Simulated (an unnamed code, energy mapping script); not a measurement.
# LiMnO2 in the alpha-NaFeO2 structure: exchange couplings from total energies, part 2 of 2

Aim: the exchange couplings of LiMnO2 in the alpha-NaFeO2 structure from the energies of a few collinear orders, and the ordering temperature that they give.

PBEsol with U = 5 eV on Mn d, ortho-atomic projectors; plane waves, U on orthogonalised atomic orbitals unless named otherwise, collinear spin, no spin–orbit coupling.

So far. Step 4 (Compensated +− start in cell A (8 atoms)): The run ends antiferromagnetic, 5.95 meV a magnetic atom above the parallel order of its cell, a difference that unlike orbital or electronic states can set, not exchange alone (energies taken at zero occupation width, not the printed F). Step 5 (Parallel start in cell B (8 atoms)): The run ends ferromagnetic.

### Step 6. Run 4 (compensated +−; cell B, 8 atoms)

This order reverses 0 of the 6 neighbours at 2.96 Å, 6 of the 6 neighbours at 5.05 Å and 0 of the 6 neighbours at 5.13 Å, counted for an average magnetic atom.

input.yaml reads:

```yaml
crystal:
  lattice:
    - [1.482109535, -2.567089017, -8.685e-06]
    - [2.96421907, 0.0, 0.0]
    - [1.482109535, -0.855728503, 9.506209095]
  atoms:
    - { symbol: Li, position: [0.0, 0.0, 0.0] }
    - { symbol: Li, position: [0.5, 0.5, 0.5] }
    - { symbol: Mn, position: [0.75, 0.75, 0.75], spin: 4.5 }
    - { symbol: Mn, position: [0.25, 0.25, 0.25], spin: -4.5 }
    - { symbol: O, position: [0.878054658, 0.878054658, 0.365836028] }
    - { symbol: O, position: [0.378054658, 0.378054658, 0.865836028] }
    - { symbol: O, position: [0.621945342, 0.621945342, 0.134163972] }
    - { symbol: O, position: [0.121945342, 0.121945342, 0.634163972] }
magnetization:
  spin_polarized: true
kpoints:
  mp_grid: { grid: [12, 12, 12] }
hamiltonian:
  xc: pbesol
  hubbard:
    sites:
      - { species: Mn, l: d, u_eff: 5.0 }
      - { site: 2, l: d, u_eff: 5.0, starting_ns: [{ spin: up, occupation_matrix: mn2_major }, { spin: down, occupation_matrix: mn2_minor }] }
      - { site: 3, l: d, u_eff: 5.0, starting_ns: [{ spin: up, occupation_matrix: mn2_minor }, { spin: down, occupation_matrix: mn2_major }] }
    projectors: ortho-atomic
    occupation_matrices:
      mn2_major:
        matrix:
          - [0.997, 0.0, 0.0, 0.0, 0.0]
          - [0.0, 0.888, 0.0, 0.0, 0.079]
          - [0.0, 0.0, 0.888, 0.079, 0.0]
          - [0.0, 0.0, 0.079, 0.938, 0.0]
          - [0.0, 0.079, 0.0, 0.0, 0.938]
      mn2_minor:
        matrix:
          - [0.054, 0.0, 0.0, 0.0, 0.0]
          - [0.0, 0.132, 0.0, 0.0, -0.061]
          - [0.0, 0.0, 0.132, -0.061, 0.0]
          - [0.0, 0.0, -0.061, 0.107, 0.0]
          - [0.0, -0.061, 0.0, 0.0, 0.107]
scf:
  occupations: { method: fermi_dirac, width: 0.05 }
output:
  eigenvalues: true
```

Run with:

```
$ dft run input.yaml --threads 4 --pin off --max-ram 8192MiB --backend cpu --events-out ev --progress --plain --runs-dir out
```

Numbers of over 12 decimals in the logs are rounded to 6 here.

The program printed:

```text
[...]
Crystal: 8 atoms, lattice volume = 72.337 Å³
Basis set: ecut = 420 eV, 1387 PW (Γ)
Bands: 43, of which v1, the nominal top of the filled ones, is band 30 counted from 1 (29 counted from 0)
Symmetry: 12 space group operations
[...]
k-points: 189 of 1728
[...]
Starting moments: Σ|m| = 9 μB on 2 of 8 sites
[...]
k-point 1 ↑: bands = [... 26 lower, 7.8260, 7.8260, 7.9220, 10.3855, 10.3855, 13.3854, 13.3854, 13.6902, ... 9 higher]
  k-point 2 ↑: bands = [... 26 lower, 7.8238, 7.8238, 7.8736, 10.3856, 10.3856, 13.3853, 13.3853, 13.6902, ... 9 higher]
  k-point 188 ↓: bands = [... 26 lower, 6.7095, 7.0952, 7.1460, 9.6832, 9.6985, 13.7411, 13.9361, 13.9378, ... 9 higher]
Occupation matrices written to <dir>
[key lines of the parts left out:]
SCF converged after 15 iterations
Magnetization: 0.0000 μB (30.0000 up, 30.0000 down)
Free energy (F): -10386.362046 eV
Fermi energy:    9.821163 eV
```

Elapsed: 14 s, on 4 threads of Arm Neoverse V1, shared host; peak memory 1.1 GiB; 56 s of CPU time.

The run ends antiferromagnetic, 48.31 meV a magnetic atom above the parallel order of its cell, a difference that unlike orbital or electronic states can set, not exchange alone (energies taken at zero occupation width, not the printed F).

### Step 7. Order 5: parallel, cell C of 8 atoms

The parallel order again, as the reference for this cell.

This run holds the same structure in another cell (b 2.964 → 5.052 Å, c 9.659 → 5.134 Å, α 81.2 → 99.8°, β 81.2 → 90.0°, γ 60.0 → 107.1°).

input.yaml reads:

```yaml
crystal:
  lattice:
    - [2.96421907, 0.0, 0.0]
    - [-1.482109535, 0.855680257, 4.75310889]
    - [0.0, -5.134178034, -1.737e-05]
  atoms:
    - { symbol: Li, position: [0.5, 0.0, 0.5] }
    - { symbol: Li, position: [0.0, 0.0, 0.0] }
    - { symbol: Mn, position: [0.25, 0.5, 0.75], spin: 4.5 }
    - { symbol: Mn, position: [0.75, 0.5, 0.25], spin: 4.5 }
    - { symbol: O, position: [0.865836028, 0.731672055, 0.621945342] }
    - { symbol: O, position: [0.365836028, 0.731672055, 0.121945342] }
    - { symbol: O, position: [0.634163972, 0.268327945, 0.878054658] }
    - { symbol: O, position: [0.134163972, 0.268327945, 0.378054658] }
magnetization:
  spin_polarized: true
kpoints:
  mp_grid: { grid: [11, 11, 6] }
hamiltonian:
  xc: pbesol
  hubbard:
    sites:
      - { species: Mn, l: d, u_eff: 5.0 }
      - { site: 2, l: d, u_eff: 5.0, starting_ns: [{ spin: up, occupation_matrix: mn2_major }, { spin: down, occupation_matrix: mn2_minor }] }
      - { site: 3, l: d, u_eff: 5.0, starting_ns: [{ spin: up, occupation_matrix: mn2_major }, { spin: down, occupation_matrix: mn2_minor }] }
    projectors: ortho-atomic
    occupation_matrices:
      mn2_major:
        matrix:
          - [0.997, 0.0, 0.0, 0.0, 0.0]
          - [0.0, 0.888, 0.0, 0.0, 0.079]
          - [0.0, 0.0, 0.888, 0.079, 0.0]
          - [0.0, 0.0, 0.079, 0.938, 0.0]
          - [0.0, 0.079, 0.0, 0.0, 0.938]
      mn2_minor:
        matrix:
          - [0.054, 0.0, 0.0, 0.0, 0.0]
          - [0.0, 0.132, 0.0, 0.0, -0.061]
          - [0.0, 0.0, 0.132, -0.061, 0.0]
          - [0.0, 0.0, -0.061, 0.107, 0.0]
          - [0.0, -0.061, 0.0, 0.0, 0.107]
scf:
  occupations: { method: fermi_dirac, width: 0.05 }
output:
  eigenvalues: true
```

The program printed:

```text
[...]
Crystal: 8 atoms, lattice volume = 72.337 Å³
Basis set: ecut = 420 eV, 1389 PW (Γ)
Bands: 43, of which v1, the nominal top of the filled ones, is band 30 counted from 1 (29 counted from 0)
Symmetry: 8 space group operations
[...]
k-points: 204 of 726
[...]
Starting moments: Σ|m| = 9 μB on 2 of 8 sites
[...]
k-point 0 ↑: bands = [... 26 lower, 6.7792, 6.8304, 6.9003, 7.8550, 7.8553, 7.9589, 9.5066, 10.0650, ... 9 higher]
  k-point 1 ↑: bands = [... 26 lower, 6.7794, 7.0275, 7.1038, 7.7312, 7.8843, 8.0018, 9.5115, 10.0544, ... 9 higher]
  k-point 2 ↑: bands = [... 26 lower, 6.4879, 7.4165, 7.4536, 7.4890, 7.9014, 7.9564, 9.5036, 9.6278, ... 9 higher]
  k-point 203 ↓: bands = [... 26 lower, 13.2453, 13.2623, 13.9373, 13.9777, 14.2122, 14.2370, 14.6195, 14.6245, ... 9 higher]
Occupation matrices written to <dir>
[key lines of the parts left out:]
SCF converged after 17 iterations
Magnetization: 8.0000 μB (34.0000 up, 26.0000 down)
Free energy (F): -10386.449432 eV
Fermi energy:    9.858129 eV
```

Wall time 31 s (4 threads); peak memory 1.2 GiB; 1.9 min of CPU time.

The run ends ferromagnetic. For each magnetic atom its energy differs from the parallel run of the first cell by -0.26 meV, an error that one common reference would have brought in.

### Step 8. Order 6: compensated +−, cell C of 8 atoms

This order reverses 4 of the 6 neighbours at 2.96 Å, 2 of the 6 neighbours at 5.05 Å and 4 of the 6 neighbours at 5.13 Å, counted for an average magnetic atom.

Changes to input.yaml since step 7:

```diff
@@ -9,3 +9,3 @@
     - { symbol: Mn, position: [0.25, 0.5, 0.75], spin: 4.5 }
-    - { symbol: Mn, position: [0.75, 0.5, 0.25], spin: 4.5 }
+    - { symbol: Mn, position: [0.75, 0.5, 0.25], spin: -4.5 }
     - { symbol: O, position: [0.865836028, 0.731672055, 0.621945342] }
@@ -24,3 +24,3 @@
       - { site: 2, l: d, u_eff: 5.0, starting_ns: [{ spin: up, occupation_matrix: mn2_major }, { spin: down, occupation_matrix: mn2_minor }] }
-      - { site: 3, l: d, u_eff: 5.0, starting_ns: [{ spin: up, occupation_matrix: mn2_major }, { spin: down, occupation_matrix: mn2_minor }] }
+      - { site: 3, l: d, u_eff: 5.0, starting_ns: [{ spin: up, occupation_matrix: mn2_minor }, { spin: down, occupation_matrix: mn2_major }] }
     projectors: ortho-atomic
```

The program printed:

```text
[...]
Crystal: 8 atoms, lattice volume = 72.337 Å³
Basis set: ecut = 420 eV, 1389 PW (Γ)
Bands: 43, of which v1, the nominal top of the filled ones, is band 30 counted from 1 (29 counted from 0)
Symmetry: 4 space group operations
[...]
k-points: 204 of 726
[...]
Starting moments: Σ|m| = 9 μB on 2 of 8 sites
[...]
k-point 1 ↑: bands = [... 26 lower, 7.5646, 7.8418, 8.0088, 9.7358, 10.1058, 13.0108, 13.6076, 13.6929, ... 9 higher]
  k-point 2 ↑: bands = [... 26 lower, 7.3764, 7.8063, 7.9665, 9.7839, 9.9066, 12.9485, 13.5904, 13.6858, ... 9 higher]
  k-point 203 ↓: bands = [... 26 lower, 6.8430, 6.9642, 7.2831, 9.5286, 10.0767, 13.2524, 13.3546, 13.6299, ... 9 higher]
Occupation matrices written to <dir>
[key lines of the parts left out:]
SCF converged after 15 iterations
Magnetization: 0.0000 μB (30.0000 up, 30.0000 down)
Free energy (F): -10386.424150 eV
Fermi energy:    9.845119 eV
```

Wall time 16 s (4 threads); peak memory 1.1 GiB; 62 s of CPU time.

The run ends antiferromagnetic, 8.69 meV a magnetic atom above the parallel order of its cell, a difference that unlike orbital or electronic states can set, not exchange alone (energies taken at zero occupation width, not the printed F).

### Step 9. Parallel start in cell D (12 atoms)

A new cell needs its own zero of energy.

input.yaml reads:

```yaml
crystal:
  lattice:
    - [-1.482109535, 2.567089017, 8.685e-06]
    - [-1.482109535, -0.855680257, -4.75310889]
    - [-4.446328605, -4.278497777, 4.75309152]
  atoms:
    - { symbol: Li, position: [0.333333333, 0.666666667, 0.666666667] }
    - { symbol: Li, position: [0.666666667, 0.333333333, 0.333333333] }
    - { symbol: Li, position: [0.0, 0.0, 0.0] }
    - { symbol: Mn, position: [0.5, 0.5, 0.0], spin: 4.5 }
    - { symbol: Mn, position: [0.833333333, 0.166666667, 0.666666667], spin: 4.5 }
    - { symbol: Mn, position: [0.166666667, 0.833333333, 0.333333333], spin: 4.5 }
    - { symbol: O, position: [0.414630228, 0.097588402, 0.829260457] }
    - { symbol: O, position: [0.747963562, 0.764255068, 0.495927123] }
    - { symbol: O, position: [0.081296895, 0.430921735, 0.16259379] }
    - { symbol: O, position: [0.585369772, 0.902411598, 0.170739543] }
    - { symbol: O, position: [0.918703105, 0.569078265, 0.83740621] }
    - { symbol: O, position: [0.252036438, 0.235744932, 0.504072877] }
magnetization:
  spin_polarized: true
kpoints:
  mp_grid: { grid: [11, 7, 11] }
hamiltonian:
  xc: pbesol
  hubbard:
    sites:
      - { species: Mn, l: d, u_eff: 5.0 }
      - { site: 3, l: d, u_eff: 5.0, starting_ns: [{ spin: up, occupation_matrix: mn2_major }, { spin: down, occupation_matrix: mn2_minor }] }
      - { site: 4, l: d, u_eff: 5.0, starting_ns: [{ spin: up, occupation_matrix: mn2_major }, { spin: down, occupation_matrix: mn2_minor }] }
      - { site: 5, l: d, u_eff: 5.0, starting_ns: [{ spin: up, occupation_matrix: mn2_major }, { spin: down, occupation_matrix: mn2_minor }] }
    projectors: ortho-atomic
    occupation_matrices:
      mn2_major:
        matrix:
          - [0.997, 0.0, 0.0, 0.0, 0.0]
          - [0.0, 0.888, 0.0, 0.0, 0.079]
          - [0.0, 0.0, 0.888, 0.079, 0.0]
          - [0.0, 0.0, 0.079, 0.938, 0.0]
          - [0.0, 0.079, 0.0, 0.0, 0.938]
      mn2_minor:
        matrix:
          - [0.054, 0.0, 0.0, 0.0, 0.0]
          - [0.0, 0.132, 0.0, 0.0, -0.061]
          - [0.0, 0.0, 0.132, -0.061, 0.0]
          - [0.0, 0.0, -0.061, 0.107, 0.0]
          - [0.0, -0.061, 0.0, 0.0, 0.107]
scf:
  occupations: { method: fermi_dirac, width: 0.05 }
output:
  eigenvalues: true
```

The program printed:

```text
[...]
Crystal: 12 atoms, lattice volume = 108.505 Å³
Basis set: ecut = 420 eV, 2105 PW (Γ)
Bands: 64, of which v1, the nominal top of the filled ones, is band 45 counted from 1 (44 counted from 0)
Symmetry: 12 space group operations
[...]
k-points: 234 of 847
[...]
Starting moments: Σ|m| = 13.5 μB on 3 of 12 sites
[...]
k-point 0 ↑: bands = [... 41 lower, 7.0363, 7.0363, 7.2784, 7.2784, 7.8550, 7.8553, 7.9590, 9.9399, ... 15 higher]
  k-point 1 ↑: bands = [... 41 lower, 7.0127, 7.0916, 7.1023, 7.4526, 7.8329, 7.8610, 7.9657, 9.8479, ... 15 higher]
  k-point 2 ↑: bands = [... 41 lower, 6.9133, 7.1374, 7.2853, 7.6060, 7.7632, 7.8760, 7.9914, 9.7603, ... 15 higher]
  k-point 233 ↓: bands = [... 41 lower, 13.4651, 13.7497, 14.0734, 14.1836, 14.2087, 14.2879, 14.3070, 14.6156, ... 15 higher]
Occupation matrices written to <dir>
[key lines of the parts left out:]
SCF converged after 17 iterations
Magnetization: 12.0000 μB (51.0000 up, 39.0000 down)
Free energy (F): -15579.673254 eV
Fermi energy:    9.856445 eV
```

Elapsed: 92 s, on 4 threads; peak memory 2.5 GiB; 5.8 min of CPU time.

The run ends ferromagnetic. For each magnetic atom its energy differs from the parallel run of the first cell by 0.15 meV, an error that one common reference would have brought in.

### Step 10. Run 8 (uncompensated ++−; cell D, 12 atoms)

This order reverses 2.67 of the 6 neighbours at 2.96 Å, 2.67 of the 6 neighbours at 5.05 Å and 4 of the 6 neighbours at 5.13 Å, counted for an average magnetic atom.

Changes to input.yaml since step 9:

```diff
@@ -11,3 +11,3 @@
     - { symbol: Mn, position: [0.833333333, 0.166666667, 0.666666667], spin: 4.5 }
-    - { symbol: Mn, position: [0.166666667, 0.833333333, 0.333333333], spin: 4.5 }
+    - { symbol: Mn, position: [0.166666667, 0.833333333, 0.333333333], spin: -4.5 }
     - { symbol: O, position: [0.414630228, 0.097588402, 0.829260457] }
@@ -29,3 +29,3 @@
       - { site: 4, l: d, u_eff: 5.0, starting_ns: [{ spin: up, occupation_matrix: mn2_major }, { spin: down, occupation_matrix: mn2_minor }] }
-      - { site: 5, l: d, u_eff: 5.0, starting_ns: [{ spin: up, occupation_matrix: mn2_major }, { spin: down, occupation_matrix: mn2_minor }] }
+      - { site: 5, l: d, u_eff: 5.0, starting_ns: [{ spin: up, occupation_matrix: mn2_minor }, { spin: down, occupation_matrix: mn2_major }] }
     projectors: ortho-atomic
```

The program printed:

```text
[...]
Crystal: 12 atoms, lattice volume = 108.505 Å³
Basis set: ecut = 420 eV, 2105 PW (Γ)
Bands: 64, of which v1, the nominal top of the filled ones, is band 45 counted from 1 (44 counted from 0)
Symmetry: 4 space group operations
[...]
k-points: 234 of 847
[...]
Starting moments: Σ|m| = 13.5 μB on 3 of 12 sites
[...]
k-point 1 ↑: bands = [... 41 lower, 7.3846, 7.8049, 7.8919, 7.9813, 9.9398, 9.9880, 10.1798, 10.4313, ... 15 higher]
  k-point 2 ↑: bands = [... 41 lower, 7.4780, 7.7235, 7.9050, 7.9886, 9.9345, 9.9833, 10.1458, 10.3989, ... 15 higher]
  k-point 233 ↓: bands = [... 41 lower, 7.1579, 9.4268, 10.3182, 12.8449, 12.9060, 13.5957, 13.6717, 13.8411, ... 15 higher]
Occupation matrices written to <dir>
[key lines of the parts left out:]
SCF converged after 21 iterations
Magnetization: 4.0144 μB (47.0072 up, 42.9928 down)
Free energy (F): -15579.591718 eV
Fermi energy:    9.887611 eV
```

Wall time 2 min (4 threads); peak memory 2.6 GiB.

The run ends ferrimagnetic, 23.63 meV a magnetic atom above the parallel order of its cell, a difference that unlike orbital or electronic states can set, not exchange alone (energies taken at zero occupation width, not the printed F).

### Step 11. Mapping onto a Heisenberg model

Each energy difference is a sum of couplings weighted by the pairs that the order reverses. A few near shells are fitted to the differences by least squares. Energies are those extrapolated to zero occupation width, not the free energies F.

Energies from the parallel order of the same cell:

| order | atoms | energy (meV a magnetic atom) | moments (μB) | moments kept as typed | opposed neighbours at 2.96, 5.05, 5.13 Å |
| --- | --- | --- | --- | --- | --- |
| parallel in cell A | 8 | 0.00 | 3.67 | yes | 0, 0, 0 |
| compensated +− in cell A | 8 | 5.95 | 3.57 | yes | 4, 4, 4 |
| parallel in cell B | 8 | 0.00 | 3.67 | yes | 0, 0, 0 |
| compensated +− in cell B | 8 | 48.31 | 3.66 | yes | 0, 6, 0 |
| parallel in cell C | 8 | 0.00 | 3.67 | yes | 0, 0, 0 |
| compensated +− in cell C | 8 | 8.69 | 3.56 | yes | 4, 2, 4 |
| parallel in cell D | 12 | 0.00 | 3.67 | yes | 0, 0, 0 |
| uncompensated ++− in cell D | 12 | 23.63 | 3.53 to 3.59 | yes | 2.67, 2.67, 4 |

Fitted to E = −Σ J e·e over ordered pairs of unit vectors (J > 0 favours parallel moments):

| pair | distance (Å) | neighbours | J (meV) |
| --- | --- | --- | --- |
| Mn–Mn | 2.96 | 6 | -7.06 |
| Mn–Mn | 5.05 | 6 | 3.78 |
| Mn–Mn | 5.13 | 6 | 5.14 |

### Step 12. Summary of results

| Item | Value |
| --- | --- |
| couplings | not to be trusted |

Between the runs the occupations of the corrected shell change by more than 0.2 electrons in one orbital, or the parallel runs differ in their moments. Whether a run was caught in another orbital state or the shell answers to the reversal itself, the energy differences hold more than the exchange of fixed moments, so a Heisenberg reading is in doubt. The cell was built from a prototype and relaxed; a distortion that needs a larger cell, or another structure that the compound may prefer, is not captured.

[Logs and program files are shortened in this print: banners, set-up blocks, solver, clock and traceback lines can be left out without a mark of their own.]

[Logs are printed without paths, hosts, clocks, repeated set-up lines and the standing remarks that a program may print on its own settings, such as how far it seeks lower states.]

[Hosts, paths, dates, database ids (printed as entryN), source tags and the programs' standing remarks are cut or masked in the printed files.]

[Where a cell is said to come from a database of computed structures, the database is the Materials Project.]
